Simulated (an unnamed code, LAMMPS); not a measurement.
# An extra electron or hole in amorphous 61SiO2-39B2O3 (mol %) (106 atoms), part 2 of 4

Aim: add and remove one electron in amorphous 61SiO2-39B2O3 (mol %) (106 atoms), with atoms held and relaxed, and read trapping energy and localisation.

unnamed code; Kohn-Sham DFT, PBE, PAW (set soft_2), plane waves.

The cell: 17 Si, 22 B and 67 O. The quench rate of 100 K/ps is many orders above laboratory rates. The network of bonds at the start is that of the classical potential that made the cell. Sampling is at Γ alone, for a cell whose shortest periodic width is 11 Å.

So far. Step 2 (Single point at the start): The r.m.s. force at the start is 0.76 eV/Å. Step 3 (Relaxation): The relaxation converged after 33 steps, 7.65 eV below its start, with a largest force component of 0.033 eV/Å.

### Step 4. Single point at the relaxed geometry

One more single point at the end of the walk gives the fuller output and checks the residual forces.

input.yaml

```yaml
crystal:
  lattice:
    - [11.3595, 0.0, 0.0]
    - [0.0, 11.3595, 0.0]
    - [0.0, 0.0, 11.3595]
  atoms:
    - { symbol: Si, position: [0.96009, 0.1361, 0.09578] }
    - { symbol: Si, position: [0.84594, 0.63953, 0.12543] }
    - { symbol: Si, position: [0.18251, 0.41207, 0.36223] }
    - { symbol: Si, position: [0.96864, 0.87086, 0.20563] }
    - { symbol: Si, position: [0.1942, 0.54122, 0.89082] }
    - { symbol: Si, position: [0.79659, 0.28377, 0.41429] }
    [... 94 atom lines left out ...]
    - { symbol: O, position: [0.48935, 0.08489, 0.09104] }
    - { symbol: O, position: [0.64844, 0.83709, 0.28921] }
    - { symbol: O, position: [0.39183, 0.91633, 0.56066] }
    - { symbol: O, position: [0.84702, 0.19838, 0.161] }
    - { symbol: O, position: [0.39634, 0.04021, 0.88809] }
    - { symbol: O, position: [0.72508, 0.99233, 0.70805] }
kpoints:
  mp_grid: { grid: [1, 1, 1] }
hamiltonian:
  xc: pbe
scf:
  occupations: { method: fixed }
output:
  forces: true
  stress: true
  populations: true
  dos:
    method: { smearing: { sigma: 0.08 } }
    de: 0.1
    projected: { site_lists: { B: [B], O: [O], Si: [Si] } }
  eigenvalues: true
  write_density: true
  write_potential: true
  volumetric_format: npy
  elf: true
```

Command:

```
$ dft run input.yaml --threads 4 --pin off --max-ram 8192MiB --backend cpu --events-out ev --progress --plain --runs-dir out
```

Numbers of over 12 decimals in the logs are rounded to 6 here.

What it wrote:

```text
[...]
Crystal: 106 atoms, lattice volume = 1465.810 Å³
Basis set: ecut = 420 eV, 28545 PW (Γ), exchange–correlation on 160×160×160 points (8 copies of the dense FFT grid, shifted against one another)
Bands: 374, of which v1, the nominal top of the filled ones, is band 268 counted from 1 (267 counted from 0)
Symmetry: 1 space group operations
[...]
k-points: 1
[...]
SCF iter   1: F=—  HF=-52358.184436 eV  |F-HF|=—  |Δ(HF+E_count)|=         —  Δρ=2.63e-3  dr2=1.07e-1  ethr=1.77e-3  ⟨swp⟩=5.0  Hψ=1436  notcnv=0  defer=104
[...]
SCF iter   8: F=-52358.195452 eV  HF=-52358.195452 eV  |F-HF|=2.00e-8  |Δ(HF+E_count)|=   1.84e-7  Δρ=2.21e-6  dr2=5.66e-8  ethr=1.87e-11  ⟨swp⟩=24.0  Hψ=3594  notcnv=0
SCF 1 converged in 8 iterations: F = -52358.195452 eV  dr2 = 5.66e-8
[...]
WARN: The input density's exchange-correlation potential varies sharply where the density is thin. Do not read a vacuum level from v_tot or v_xc, or from such a field of the output density. On a cell that repeats whose density bears no net charge and no dipole along the vacuum's axis use v_es (v_loc + v_h of the components); [...]
SCF converged after 8 iterations
Free energy (F): -52358.195452 eV
[...]
Internal energy: -52358.195452 eV  (E = F + TS)
E sigma→0 (E₀):  -52358.195452 eV
Fermi energy:    0.579511 eV
[...]
--- Forces (eV/Å), atoms counted from 1 ---
  atom   1  Si    -0.00529075    -0.00283839     0.00193647
  atom   2  Si     0.00829423     0.00785697    -0.00203171
  atom   3  Si     0.00389409     0.00204884     0.00554974
  atom   4  Si    -0.00467215    -0.00899629    -0.00512665
  atom   5  Si    -0.00501367     0.00085181     0.01543308
  atom   6  Si    -0.00961258     0.00363181     0.02020006
  atom   7  Si     0.00303497    -0.00370822    -0.00987439
  atom   8  Si     0.00511680    -0.00085870     0.00544103
  atom   9  Si     0.00840949    -0.00044360    -0.00054999
  atom  10  Si    -0.00128200    -0.00348820     0.00925491
  atom  11  Si    -0.00274341    -0.01013308    -0.00720627
  atom  12  Si    -0.00099270     0.00159686     0.00256487
  atom  13  Si    -0.00835432     0.00541820    -0.02596263
  atom  14  Si     0.00077109    -0.01301079     0.00469819
[...]
atom 105  O      0.00099953     0.00064359     0.00757854
  atom 106  O      0.00061101     0.00554757    -0.00039434
  max |Σ_I F_I| component: 4.17e-5 eV/Å
--- Stress (GPa, compression-positive) ---
        0.645790       0.218773       0.576158
        0.218773       0.823505       0.040495
        0.576167       0.040495       0.018688
  P = ⅓ Tr σ = 0.4960 GPa (4.960 kbar)
--- Band table (eV) ---
[...]
--- Löwdin populations: 106 sites ---
  site symbol       q [e]
     0     Si      2.1888
     1     Si      2.1859
     2     Si      2.1929
[...]
105      O      6.3794
  spilling = 0.011901 (of n_electrons = 536.000000)
```

Wall time 13 s (4 threads of Intel Xeon 6975P-C (Granite Rapids), shared host); peak memory 2 GiB.

The program notes that the exchange-correlation potential is rough where the density is thin.

The run gave:

| Quantity | Value |
| --- | --- |
| free energy | -52358.1955 eV |
| free energy per atom | -493.9452 eV/atom |
| SCF cycles | 8 |
| pressure | 0.496 GPa |
| r.m.s. force component | 0.00632 eV/Å |
| longest force | 0.03762 eV/Å |
| Fermi energy | 0.5795 eV |
| gap (highest filled to lowest empty level) | 5.637 eV |
| spilling of the projection | 0.0119 |

Löwdin charges by element (they lack the spilled electrons, 0.060 e an atom on average):

```
element  coordination  atoms  mean charge (e)  spread   least    most
      B           all     22            0.680  0.0121   0.657   0.700
      O           all     67           -0.584   0.126  -0.792  -0.364
     Si           all     17             1.80  0.0091    1.78    1.81
```

Charge against the make-up of the first shell:

```
Si neighbours of O  atoms  mean charge (e)
                 0     13           -0.383
                 1     40           -0.581
                 2     14           -0.781
```

States in the cell by windows of 1 eV, zero at the Fermi level; the larger projections on atomic orbitals stand beside the total:

```
from (eV)  to (eV)  total   O p  B p
      -14      -10    0.0   0.0  0.0
      -10       -9    4.0   2.7  0.1
       -9       -8   23.7  16.3  1.1
       -8       -7   21.5  15.1  1.7
       -7       -6   36.5  26.0  4.7
       -6       -5   45.2  33.4  4.8
       -5       -4   13.8   9.8  2.4
       -4       -3   38.6  29.1  5.8
       -3       -2   62.8  54.6  2.6
       -2       -1   84.4  78.9  1.2
       -1        0   70.9  68.6  0.4
        0        1    0.6   0.6  0.0
        1        5    0.0   0.0  0.0
```

The curve was stored every 0.10 eV, coarse against its broadening of 0.08 eV, so these counts are rough.

With fixed occupations the program's Fermi level is the highest filled level; weight inside the gap is the broadening of levels at its edges.

Between -20 and -14 eV lie 134 more states.

The levels nearest the highest filled one (over half full), pooled over k-points and spins:

```
level less the highest filled one (eV)  occupation
                                -0.219           2
                                -0.203           2
                                -0.135           2
                                -0.106           2
                               -0.0766           2
                                     0           2
                                  5.64           0
                                  6.47           0
                                  6.61           0
                                  6.65           0
                                  6.76           0
                                  6.82           0
```

ELF in the bc plane at fractional x = 0.382, with atoms of Si and B and O within 0.2 Å of it. It is the smooth field of the valence electrons, not physical close to the nuclei.

Ten even steps from '0' (0.00) to '9' (0.86), each cell a mean:
```
66531000000000000000002675200003
99984001332000000000027988720037
96895137986200000000159847960059
99984379898511110000048989840048
56631498679611221000024664200013
12331278898411121000000111111000
36897424543233211000011012453000
47898620014799741000256433333200
37886410048977861000378884027753
32442000059978951110158885289788
41565420014788634663114552388579
37988982000231059998410110279986
27857982002564269899610000025641
16998630015786237998500011100000
13664211002665102664100147752000
01345788500132000000001368985100
01368999830000000000133357885100
00258998620001343100231025653100
00025665200015898510243113211000
00011222210028988832466531000000
12222245420027978953566420000000
13322245310014788743332100012100
01211122100001222321100000133200
11000000000000000110000121122200
```
Columns run along b (11.4 Å), rows up along c (11.4 Å). Atoms in or near the plane, at fractional coordinates: Si at (0.40, 0.76), B at (0.04, 0.57), B at (0.44, 0.51), B at (0.72, 0.25), B at (0.82, 0.63), O at (0.11, 0.48), O at (0.26, 0.81), O at (0.39, 0.62), O at (0.76, 0.88), O at (0.92, 0.56), O at (0.04, 0.89).

Electrostatic potential energy in the bc plane at fractional x = 0.382, with atoms of Si and B and O within 0.2 Å of it. With pseudopotentials it is smooth inside the atoms' cores, unlike the true potential.

Ten even steps from '0' (-46 eV) to '9' (9 eV), each cell a mean:
```
98999999999999999999999888999999
53589999999999999999999534899999
20168999999999999999998101699998
53466775237777889999998424899999
98510252014411479999999888999999
98400166455100168999999999999999
98644578987300378999999998889999
98657899998745789999999985347999
76679999998301699999998761005788
20379999999411689999999874233236
10268999999853258899999998872014
65312799999850015468999999996558
98300599999873244238999999999999
99644899999988888779999999999999
98777899999999999999999999999999
98878889999999999999999988899999
99988447999999999999986567899999
99998657999999999999861016899999
99998767899999988999872027999999
99987313689999522688887778999999
99986202589999411467899999999999
99998655789999876657899999999999
99999888999999998888999999999999
99999999999999999999999989999999
```
Columns run along b (11.4 Å; values clipped at the 3rd and 97th percentile), rows up along c (11.4 Å). Atoms in or near the plane, at fractional coordinates: Si at (0.40, 0.76), B at (0.04, 0.57), B at (0.44, 0.51), B at (0.72, 0.25), B at (0.82, 0.63), O at (0.11, 0.48), O at (0.26, 0.81), O at (0.39, 0.62), O at (0.76, 0.88), O at (0.92, 0.56), O at (0.04, 0.89).

Filled and empty levels are parted by 5.64 eV (at Γ alone); a semilocal functional tends to put such gaps too low. In a disordered cell it changes from sample to sample, and tail or defect levels can set it. Mean Löwdin charges: B +0.68, O -0.58, Si +1.80 e (they miss 1.2 % of the electrons, so they add up to more than the cell's charge). The charge on O changes by -0.199 e for each Si neighbour that takes the place of another kind, on average. The largest share in the top eV of filled states is O p (98 % of the projected weight), and in the lowest eV of empty states B p (55 % of the projected weight).

### Step 5. An extra electron, atoms held

The electron count changes by one with the atoms held: a vertical process, on a uniform background, with spin and a narrow Fermi–Dirac smearing. Its energy against the neutral cell hangs on the program's zero of potential.

input.yaml

```yaml
crystal:
  lattice:
    - [11.3595, 0.0, 0.0]
    - [0.0, 11.3595, 0.0]
    - [0.0, 0.0, 11.3595]
  atoms:
    [... the 106 atom lines of step 4 ...]
total_charge: -1
kpoints:
  mp_grid: { grid: [1, 1, 1] }
hamiltonian:
  xc: pbe
scf:
  occupations: { method: fermi_dirac, width: 0.01 }
  lower_state_search: "off"
output:
  forces: true
  stress: true
  populations: true
  dos:
    method: { smearing: { sigma: 0.1 } }
    de: 0.1
    projected: { site_lists: { B: [B], O: [O], Si: [Si] } }
  eigenvalues: true
  write_density: true
  write_potential: true
  volumetric_format: npy
magnetization:
  spin_polarized: true
  initial_magnetization: 1
```

What it wrote:

```text
[...]
Crystal: 106 atoms, lattice volume = 1465.810 Å³
Basis set: ecut = 420 eV, 28545 PW (Γ), exchange–correlation on 160×160×160 points (8 copies of the dense FFT grid, shifted against one another)
Bands: 375, of which v1, the nominal top of the filled ones, is band 269 counted from 1 (268 counted from 0)
Symmetry: 1 space group operations
[...]
k-points: 1
[...]
Starting moments: Σ|m| = 1 μB on 106 of 106 sites
[...]
SCF iter   1: F=—  HF=-52402.162529 eV  |F-HF|=—  |Δ(HF+E_count)|=         —  Δρ=5.68e-2 (↑5.61e-2 ↓5.68e-2)  dr2=1.68e2  dr2_m=4.46e-3  M=1.000 μB ∫|m|=1.002 μB  β_m=1.00  ethr=3.10e-3  ⟨swp⟩=7.0  Hψ=3088  notcnv=0  defer=154
[...]
spin=Collinear: Resta preconditioning applied to the charge; magnetization (m = ρ↑ − ρ↓) channel mixes plain (no charge-response kernel on spin).
SCF iter   2: F=—  HF=-52361.961196 eV  |F-HF|=—  |Δ(HF+E_count)|=         —  Δρ=2.73e-2 (↑2.72e-2 ↓2.73e-2)  dr2=3.98e1  dr2_m=5.67e-4  M=0.706 μB ∫|m|=0.741 μB  β_m=0.30  ethr=3.10e-3  ⟨swp⟩=3.0  Hψ=1414  notcnv=0  defer=201
[...]
SCF iter  11: F=—  HF=-52352.006926 eV  |F-HF|=—  |Δ(HF+E_count)|=   2.11e-3  Δρ=9.35e-5 (↑9.35e-5 ↓8.46e-5)  dr2=1.20e-5  dr2_m=1.04e-4  M=0.024 μB ∫|m|=0.044 μB  β_m=0.30  ethr=9.97e-9  ⟨swp⟩=3.0  Hψ=1227  notcnv=0  defer=202
[...]
spin-set hold released at iteration 11 (site moments contracting): the magnetisation degrees of freedom join the quasi-Newton model from the next iteration; the mixer history was flushed
SCF iter  12: F=—  HF=-52352.006985 eV  |F-HF|=—  |Δ(HF+E_count)|=   5.85e-5  Δρ=6.69e-5 (↑6.69e-5 ↓6.14e-5)  dr2=6.64e-6  dr2_m=5.41e-5  M=0.023 μB ∫|m|=0.038 μB  β_m=0.65  ethr=2.23e-9  ⟨swp⟩=3.0  Hψ=1073  notcnv=0  defer=202
[...]
SCF iter  16: F=-52352.007591 eV  HF=-52352.007591 eV  |F-HF|=1.42e-8  |Δ(HF+E_count)|=   3.20e-8  Δρ=4.39e-7 (↑4.39e-7 ↓4.06e-7)  dr2=1.22e-8  dr2_m=3.87e-10  M=-0.000 μB ∫|m|=0.000 μB  ethr=8.60e-12  ⟨swp⟩=7.5  Hψ=4579  notcnv=0
WARN: the starting moments were not kept: the SCF closed with an absolute magnetisation of 1.2e-4 μB, where they sum to 1 μB in size (106 sites). That is at most 0.1 of that sum. Measured as dr2_m measures the in/out step, that magnetisation stands 1.4e-10 eV from none, [...]
SCF 1 converged in 16 iterations: F = -52352.007591 eV  dr2 = 1.22e-8
[...]
SCF converged after 16 iterations
Magnetization: -0.0001 μB (268.5000 up, 268.5000 down)
Absolute magnetization: 0.0001 μB (∫|ρ↑−ρ↓|, with the PAW one-centre terms)
[...]
Per-site moments (μB) at R_I (Å): [(-3.863907236224176e-8, 0.673018), (-2.5740934549190994e-8, 0.669752), (-1.1864367424988587e-10, 0.666852), (-9.76138453041509e-8, 0.668403), (-1.3208207965441102e-8, [...]
Free energy (F): -52352.007591 eV
[...]
Internal energy: -52351.993728 eV  (E = F + TS)
E sigma→0 (E₀):  -52352.000659 eV
Entropy (-TS):   -0.013863 eV (-0.131 meV/atom)
Fermi energy:    6.184170 eV
[...]
--- Forces (eV/Å), atoms counted from 1 ---
  atom   1  Si     0.05841291    -0.06269411    -0.00172599
  atom   2  Si     0.08702369    -0.00203808     0.01926070
  atom   3  Si    -0.01182551     0.02108153     0.00086489
  atom   4  Si    -0.02520455     0.08107000     0.01878618
  atom   5  Si    -0.00876600    -0.06634303    -0.02800372
  atom   6  Si    -0.03884124     0.06195207     0.10560777
  atom   7  Si     0.01694256     0.02323304    -0.00517865
  atom   8  Si     0.01349013     0.03693427    -0.07380996
  atom   9  Si     0.02687081    -0.02537463    -0.01984942
  atom  10  Si    -0.01133619    -0.06009170     0.04103866
  atom  11  Si    -0.04893912    -0.05091056    -0.00854601
  atom  12  Si     0.04088236    -0.06848176    -0.04386655
  atom  13  Si     0.03151603     0.04998861     0.01553218
  atom  14  Si    -0.05299658    -0.04217112    -0.02831875
[...]
atom 105  O     -0.05845177    -0.04001147     0.03743672
  atom 106  O      0.03596098     0.02288734    -0.01266996
  max |Σ_I F_I| component: 1.20e-5 eV/Å
--- Stress (GPa, compression-positive) ---
        0.910806       0.219112       0.554162
        0.219111       1.130767       0.027638
        0.554171       0.027638       0.350137
  P = ⅓ Tr σ = 0.7972 GPa (7.972 kbar)
--- Band table (eV) ---
[...]
--- Löwdin populations: 106 sites ---
  site symbol       q [e]    m [muB]
     0     Si      2.2122    -0.0000
     1     Si      2.2033    -0.0000
     2     Si      2.2097    -0.0000
[...]
105      O      6.3826    -0.0000
  spilling = 0.012285 (of n_electrons = 537.000000)
```

It took 35 s on 4 threads; peak memory 3.1 GiB.

The program notes that starting moments were not kept.

An extra electron, atoms held: the energy stands 6.19 eV above that of the reference. An odd electron should give 1 μB; this run ended with the carrier shared between both spins.

The levels nearest the highest filled one (over half full), pooled over k-points and spins:

```
level less the highest filled one (eV)  occupation
                                 -5.64           1
                                 -5.64           1
                                     0         0.5
                                     0         0.5
                                 0.819           0
                                 0.819           0
                                 0.983           0
                                 0.983           0
```

### Step 6. An extra electron, atoms relaxed

The atoms now respond to the charge; the energy gained comes from screening by the atoms, from trapping if the charge localises, and from any strain left in the reference.

input.yaml, the sections that differ from step 5:

```yaml
output:
  forces: true
relax:
  f_tol: 0.05
  max_steps: 90
# crystal, total_charge, kpoints, hamiltonian, scf, magnetization: as in step 5
```

What it wrote:

```text
[...]
Crystal: 106 atoms, lattice volume = 1465.810 Å³
Basis set: ecut = 420 eV, 28545 PW (Γ), exchange–correlation on 160×160×160 points (8 copies of the dense FFT grid, shifted against one another)
Bands: 375, of which v1, the nominal top of the filled ones, is band 269 counted from 1 (268 counted from 0)
Symmetry: 1 space group operations
[...]
k-points: 1
[...]
Starting moments: Σ|m| = 1 μB on 106 of 106 sites
[...]
SCF iter   1: F=—  HF=-52402.162528 eV  |F-HF|=—  |Δ(HF+E_count)|=         —  Δρ=5.68e-2 (↑5.61e-2 ↓5.68e-2)  dr2=1.68e2  dr2_m=4.46e-3  M=1.000 μB ∫|m|=1.002 μB  β_m=1.00  ethr=3.10e-3  ⟨swp⟩=7.0  Hψ=3088  notcnv=0  defer=154
[...]
SCF iter   2: F=—  HF=-52361.961198 eV  |F-HF|=—  |Δ(HF+E_count)|=         —  Δρ=2.73e-2 (↑2.72e-2 ↓2.73e-2)  dr2=3.98e1  dr2_m=5.67e-4  M=0.706 μB ∫|m|=0.741 μB  β_m=0.30  ethr=3.10e-3  ⟨swp⟩=3.0  Hψ=1414  notcnv=0  defer=201
[...]
SCF iter  11: F=—  HF=-52352.007420 eV  |F-HF|=—  |Δ(HF+E_count)|=   2.11e-4  Δρ=9.30e-5 (↑9.30e-5 ↓8.49e-5)  dr2=8.26e-6  dr2_m=1.04e-4  M=0.024 μB ∫|m|=0.044 μB  β_m=0.30  ethr=8.90e-9  ⟨swp⟩=4.5  Hψ=1766  notcnv=0
[...]
SCF iter  14: F=-52352.007590 eV  HF=-52352.007591 eV  |F-HF|=4.21e-7  |Δ(HF+E_count)|=   6.01e-6  Δρ=6.70e-6 (↑6.70e-6 ↓3.84e-6)  dr2=3.10e-7  dr2_m=3.05e-7  M=0.002 μB ∫|m|=0.002 μB  ethr=1.15e-10  ⟨swp⟩=1.0  Hψ=2250  notcnv=0
[...]
SCF 1 converged in 14 iterations: F = -52352.007590 eV  dr2 = 3.10e-7
[...]
relax step   1: F+E_penalty+E_count = -52352.00759020 eV  Δ(F+E_penalty+E_count) = +0.000e0 eV  max|allowed force component| = 1.056e-1 eV/Å  Δτ_max = 0.0000 Å  (14 SCF iters, dr2 threshold 6.25e-5 eV, accepted)
[...]
relax step   2: F+E_penalty+E_count = -52352.01371618 eV  Δ(F+E_penalty+E_count) = -6.126e-3 eV  max|allowed force component| = 7.032e-2 eV/Å  Δτ_max = 0.0100 Å  (7 SCF iters, accepted)
[...]
relax step   3: F+E_penalty+E_count = -52352.01714766 eV  Δ(F+E_penalty+E_count) = -3.431e-3 eV  max|allowed force component| = 2.856e-2 eV/Å  Δτ_max = 0.0097 Å  (7 SCF iters, accepted)
SCF converged after 7 iterations
Magnetization: -0.0000 μB (268.5000 up, 268.5000 down)
Absolute magnetization: 0.0000 μB (∫|ρ↑−ρ↓|, with the PAW one-centre terms)
[...]
Per-site moments (μB) at R_I (Å): [(-1.1715260798009759e-8, 0.673672), (5.585171836506616e-9, 0.669762), (-6.142082323628728e-9, 0.667467), (-1.1644714661063132e-8, 0.669430), (-9.077343647657501e-9, 0.666409), [...]
Free energy (F): -52352.017148 eV
[...]
Internal energy: -52352.003285 eV  (E = F + TS)
E sigma→0 (E₀):  -52352.010216 eV
Entropy (-TS):   -0.013863 eV (-0.131 meV/atom)
Fermi energy:    6.166844 eV
[...]
Σ components = -52352.017148   (vs F -52352.017148, Δ=0.00e0)
--- Forces (eV/Å), atoms counted from 1 ---
  atom   1  Si     0.00195934    -0.00530339     0.01591995
  atom   2  Si     0.00960596    -0.00775967     0.00790860
  atom   3  Si    -0.00762976     0.00797153     0.01480551
  atom   4  Si    -0.00991847     0.02638285     0.02855950
[...]
atom 106  O      0.00096966     0.00723253    -0.00772117
  max |Σ_I F_I| component: 4.36e-5 eV/Å
--- Relaxed structure (3 steps of the walk, 3 accepted, 0 SCFs on fresh bases) ---
  F+E_penalty+E_count = -52352.01714766 eV   max|allowed force component| = 2.856e-2 eV/Å
  atoms:
    - { symbol: Si, position: [0.960404, 0.135945, 0.095195] }
    - { symbol: Si, position: [0.846040, 0.639383, 0.125154] }
    - { symbol: Si, position: [0.182531, 0.412359, 0.362220] }
    - { symbol: Si, position: [0.968742, 0.870667, 0.205418] }
[...]
- { symbol: O, position: [0.725082, 0.992326, 0.708302] }
```

It took 36 s on 4 threads; peak memory 3 GiB.

The relaxation converged after 3 steps, 0.00956 eV below its start, with a largest force component of 0.029 eV/Å.

An extra electron, atoms relaxed: the energy stands 6.18 eV above that of the reference. An odd electron should give 1 μB; this run ended with the carrier shared between both spins.

[end of part 2 of 4]

[Logs are printed without paths, hosts, clocks, repeated set-up lines and the standing remarks that a program may print on its own settings, such as how far it seeks lower states.]

[Hosts, paths, dates, database ids (printed as entryN), source tags and the programs' standing remarks are cut or masked in the printed files.]
